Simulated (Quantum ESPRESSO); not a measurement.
# Core-hole calculation of the Zn K edge in ZnGeO3 (R-3), part 2 of 4

Aim: the near-edge shape at the Zn K edge of ZnGeO3 (R-3), and what the core hole does to it.

Quantum ESPRESSO 7.5; X-ray absorption near-edge structure, plane-wave PAW PBEsol, one-electron final states by a Lanczos continued fraction.

So far. Step 2 (The field without a hole): The mesh shows a gap of 1.96 eV, so the hole is first treated in a charged cell, without the excited electron. Step 3 (Spectrum without a core hole, Zn atom 3): Main maxima below 30 eV (height): 10.2 eV (1.83) and 14.5 eV (1.34). A K edge sees empty p states on the absorber.

## (5) The atom with a core hole

Level of this step: all-electron atom with a core hole and its PAW potential, PBEsol, scalar-relativistic (Quantum ESPRESSO).

The frozen core must hold the hole, so the absorber gets a data set of its own.

Input file Zn.pbesol-dn-kjpaw-1sch.ld1.in:

```
&input
   title='Zn', zed=30., rel=1, iswitch=3, dft='PBESOL',
   config='1s1 2s2 2p6 3s2 3p6 4s2 4p1 3d10'
/
&inputp
   file_pseudopw='Zn.pbesol-dn-kjpaw-1sch.UPF', author='',
   lpaw=.true.,
   pseudotype=3,
   lloc=-1,
   rcloc=1.9,
   which_augfun='PSQ',
   rmatch_augfun_nc=.true.,
   nlcc=.true.,
   new_core_ps=.true.,
   rcore=1.0,
   tm=.true.,
   zval=13,
   lgipaw_reconstruction=.true., use_paw_as_gipaw=.true.
/
6
4S  1  0  2.00  0.00  1.08  2.20  0.0
4S  1  0  0.00  6.10  1.08  2.20  0.0
4P  2  1  1.00  0.00  1.08  2.20  0.0
4P  2  1  0.00  6.30  1.08  2.20  0.0
3D  3  2  10.00  0.00  1.08  1.70  0.0
3D  3  2  0.00  -0.80  1.08  1.70  0.0
```

Started as:

```
> ld1.x < Zn.pbesol-dn-kjpaw-1sch.ld1.in > Zn.pbesol-dn-kjpaw-1sch.ld1.out
```

What it wrote:

```text
     [... banner and references ...]
PAW data will be used for GIPAW calculation
     --------------------------- All-electron run ----------------------------

     Zn
     scalar relativistic calculation

     atomic number is 30.00
     dft =PBESOL   lsd =0 sic =0 latt =0  beta=0.20 tr2=1.0E-14
     Exchange-correlation= PBESOL
                           (   1   4  10   8   0   0   0)
     mesh =1201 r(mesh) =  99.36527 a.u. xmin = -7.00 dx = 0.01250
     1 Ry =  13.60569312 eV, c = 137.03599908

     n l     nl                  e(Ry)          e(Ha)          e(eV)
     1 0     1S 1( 1.00)      -725.2659      -362.6330     -9867.7456
     2 0     2S 1( 2.00)       -90.6922       -45.3461     -1233.9303
     2 1     2P 1( 6.00)       -80.5061       -40.2530     -1095.3411
[...]
3 2     3D 1(10.00)        -1.4376        -0.7188       -19.5595

     final scf error:  2.7E-15 reached in  37 iterations

     Etot =   -2877.062970 Ry,   -1438.531485 Ha,  -39144.435859 eV

     Ekin =    2914.860364 Ry,    1457.430182 Ha,   39658.695616 eV
     Encl =   -7114.088104 Ry,   -3557.044052 Ha,  -96792.099594 eV
     Eh   =    1445.563784 Ry,     722.781892 Ha,   19667.897240 eV
     Exc  =    -123.399014 Ry,     -61.699507 Ha,   -1678.929121 eV

     normalization and overlap integrals

     s(1S/1S) =  1.000000  <r> =   0.0498  <r2> =    0.0033  r(max) =   0.0325
     s(1S/2S) = -0.004482
     s(1S/3S) = -0.001675
     s(1S/4S) = -0.000437
     s(2S/2S) =  1.000000  <r> =   0.2209  <r2> =    0.0576  r(max) =   0.1848
[...]
s(2P/2P) =  1.000000  <r> =   0.1914  <r2> =    0.0449  r(max) =   0.1475
     s(2P/3P) = -0.000806
     s(2P/4P) = -0.000142
     s(3S/3S) =  1.000000  <r> =   0.6606  <r2> =    0.5041  r(max) =   0.5691
[...]
Encl =   -7114.088104 Ry,   -3557.044052 Ha,  -96792.099594 eV
     Eh   =    1445.563784 Ry,     722.781892 Ha,   19667.897240 eV
     Exc  =    -123.399014 Ry,     -61.699507 Ha,   -1678.929121 eV

     normalization and overlap integrals

[...]
s(2S/4S) = -0.000254
     s(2P/2P) =  1.000000  <r> =   0.1914  <r2> =    0.0449  r(max) =   0.1475
     s(2P/3P) = -0.000806
     s(2P/4P) = -0.000142
     s(3S/3S) =  1.000000  <r> =   0.6606  <r2> =    0.5041  r(max) =   0.5691
     s(3S/4S) = -0.000149
     s(3P/3P) =  1.000000  <r> =   0.6811  <r2> =    0.5474  r(max) =   0.5691
     s(3P/4P) = -0.000089
     s(4S/4S) =  1.000000  <r> =   2.3716  <r2> =    6.5443  r(max) =   1.9132
     s(4P/4P) =  1.000000  <r> =   3.3796  <r2> =   13.8021  r(max) =   2.5505
     s(3D/3D) =  1.000000  <r> =   0.8072  <r2> =    0.8550  r(max) =   0.5280

     ------------------------ End of All-electron run ------------------------

     ---------------------- Testing the pseudopotential ----------------------

     Zn
     scalar relativistic calculation

     atomic number is 30.00   valence charge is 13.00
     dft = SLA  PW   PSX  PSC   lsd =0 sic =0 latt =0  beta=0.20 tr2=1.0E-14
     mesh =1201 r(mesh) =  99.36527 xmin = -7.00 dx = 0.01250

     n l     nl             e AE (Ry)        e PS (Ry)    De AE-PS (Ry)
     1 0     4S   1( 2.00)       -0.64413       -0.64414        0.00000
     2 1     4P   1( 1.00)       -0.19207       -0.19207        0.00000
     3 2     3D   1(10.00)       -1.43759       -1.43760        0.00000

     eps = 7.7E-18  iter =  4

     Etot =   -2877.062970 Ry,   -1438.531485 Ha,  -39144.435859 eV
     Etotps =  -250.656252 Ry,    -125.328126 Ha,   -3410.352046 eV

     Ekin =     270.306593 Ry,     135.153296 Ha,    3677.708553 eV
     Encl =    -543.369849 Ry,    -271.684925 Ha,   -7392.923423 eV
     Ehrt =     145.806014 Ry,      72.903007 Ha,    1983.791877 eV
     Ecxc =    -123.399009 Ry,     -61.699505 Ha,   -1678.929053 eV
     (Ecc =     -19.455508 Ry,      -9.727754 Ha,    -264.705666 eV)

     ---------------------- End of pseudopotential test ----------------------
```

It took 0.88 s on 1 MPI rank of Intel Xeon 6975P-C (Granite Rapids), shared host; peak memory 0.12 GiB.

Removing the core electron and adding it to the valence shell costs the free atom 9686.2 eV.

## (6) Cell with FCH, Zn atom 3

The holes are 5.0 Å apart. The excited electron is left out and a uniform background balances the charge.

Input file scf.in:

```
&control
   calculation='scf', prefix='x', pseudo_dir='../pp', outdir='tmp', tprnfor=.true.
/
&system
   ibrav=0, nat=10, ntyp=4, nbnd=38
   ecutwfc=62, ecutrho=400
   occupations='fixed'
   tot_charge=1
/
&electrons
   conv_thr=1.0e-07, electron_maxstep=120
   mixing_beta=0.5
/
ATOMIC_SPECIES
Ge 1.0 Ge.pbesol-n-kjpaw.UPF
Zn0 1.0 Zn.pbesol-dn-kjpaw-1sch.UPF
Zn 1.0 Zn.pbesol-dn-kjpaw.UPF
O 1.0 O.pbesol-n-kjpaw.UPF
CELL_PARAMETERS angstrom
  5.04537596 0.00000000 0.00000000
  -2.52268798 -4.36942376 0.00000000
  0.00000000 2.91294917 -4.69420098
ATOMIC_POSITIONS crystal
Ge   0.15634700 0.31269400 0.46904100
Ge   0.84365300 0.68730600 0.53095900
Zn0  0.36836700 0.73673400 0.10510100
Zn   0.63163300 0.26326600 0.89489900
O    0.04637200 0.83219000 0.27125700
O    0.78581800 0.22488500 0.27125700
O    0.43906700 0.48543900 0.27125700
O    0.21418200 0.77511500 0.72874300
O    0.95362800 0.16781000 0.72874300
O    0.56093300 0.51456100 0.72874300
K_POINTS automatic
5 5 5 0 0 0
```

Started as:

```
> OMP_NUM_THREADS=1 mpirun --oversubscribe --bind-to none -np 4 pw.x -nk 4 -in scf.in > scf.out
```

What it wrote:

```text
     [... banner and references ...]
[banner, memory and clock lines left out]
using ibrav=0 with symmetry is DISCOURAGED, use correct ibrav instead

     G-vector sticks info

     bravais-lattice index     =            0
     lattice parameter (alat)  =       9.5344  a.u.
     unit-cell volume          =     698.3546 (a.u.)^3
     number of atoms/cell      =           10
     number of atomic types    =            4
     number of electrons       =        68.00
     number of Kohn-Sham states=           38
     kinetic-energy cutoff     =      62.0000  Ry
     charge density cutoff     =     400.0000  Ry
     scf convergence threshold =      1.0E-07
     mixing beta               =       0.5000
     number of iterations used =            8  plain     mixing
     Exchange-correlation= SLA  PW   PSX  PSC
                           (   1   4  10   8   0   0   0)

     celldm(1)=   9.534379  celldm(2)=   0.000000  celldm(3)=   0.000000
     celldm(4)=   0.000000  celldm(5)=   0.000000  celldm(6)=   0.000000

     crystal axes: (cart. coord. in units of alat)
               a(1) = (   1.000000   0.000000   0.000000 )
               a(2) = (  -0.500000  -0.866025   0.000000 )
               a(3) = (   0.000000   0.577350  -0.930397 )

     reciprocal axes: (cart. coord. in units 2 pi/alat)
               b(1) = (  1.000000 -0.577350 -0.358270 )
               b(2) = (  0.000000 -1.154701 -0.716540 )
               b(3) = (  0.000000 -0.000000 -1.074810 )

     PseudoPot. #1 for Ge:     Pseudo is Projector augmented-wave + core cor, Zval =  4.0

     PseudoPot. #2 for Zn:     Pseudo is Projector augmented-wave + core cor, Zval = 13.0

[...]
Davidson diagonalization with overlap
     ethr =  3.04E-10,  avg # of iterations =  2.0

     total energy              =   -1061.81464416 Ry
     estimated scf accuracy    <       0.00000030 Ry

     iteration # 19     ecut=    62.00 Ry     beta= 0.50
     Davidson diagonalization with overlap
     ethr =  3.04E-10,  avg # of iterations =  3.9

     End of self-consistent calculation

          k = 0.0000-0.0000-0.0000 (  5735 PWs)   bands (ev):

   -12.1546  -9.8937  -9.8937  -9.8613  -9.1643  -9.1643  -6.2801  -6.2719
    -6.2719  -6.1248  -6.1248  -1.2726  -0.5231   1.5756   1.5756   2.0749
     2.5835   2.5835   3.3440   3.3440   3.4728   3.7979   4.0509   4.0509
     4.3419   5.7955   5.7955   6.1108   6.1108   6.5384   6.5384   6.7277
     7.0849   7.0849   8.5562  12.3295  13.3261  14.6920

     [... bands of 22 further k-points ...]

     highest occupied, lowest unoccupied level (ev):     7.1859    8.5562

!    total energy              =   -1061.81464425 Ry
     total all-electron energy =    -15757.666382 Ry
     estimated scf accuracy    <          3.8E-09 Ry

     The total energy is the sum of the following terms:
     one-electron contribution =    -208.04360476 Ry
     hartree contribution      =     168.28082363 Ry
     xc contribution           =    -152.66071531 Ry
     ewald contribution        =    -347.50212170 Ry
     one-center paw contrib.   =    -521.88902610 Ry

     convergence has been achieved in  19 iterations

     Forces acting on atoms (cartesian axes, Ry/au):

     atom    1 type  1   force =     0.00000000   -0.00000000   -0.02544449
     atom    2 type  1   force =     0.00000000   -0.00000000   -0.03019470
     atom    3 type  2   force =     0.00000000    0.00000000    0.00889068
[...]
atom    9 type  4   force =    -0.00559554   -0.02577914   -0.02810581
     atom   10 type  4   force =    -0.01952762    0.01773545   -0.02810581

     Total force =     0.139033     Total SCF correction =     0.000039

     XML data file, charge density, pseudopotentials, collected wavefunctions
```

Elapsed: 53 s, on 4 MPI ranks; peak memory 0.23 GiB.

Energy with the hole: -214393.973 eV, cores included.

(Continued in part 3 of 4.)

[Banner, clock and machine lines of the logs are left out without a mark of their own.]

[Logs are printed without paths, hosts, clocks, repeated set-up lines and the standing remarks that a program may print on its own settings, such as how far it seeks lower states.]

[Hosts, paths, dates, database ids (printed as entryN), source tags and the programs' standing remarks are cut or masked in the printed files.]

[Lists of maxima count a maximum above −3 eV only where it reaches 4 % of the highest in the window and stands out from its surroundings by 2 % of it (1.5 % where it reaches 55 %); shoulders and weaker maxima are passed over, and of the rest the first, up to two pre-edge ones and the few strongest are named.]
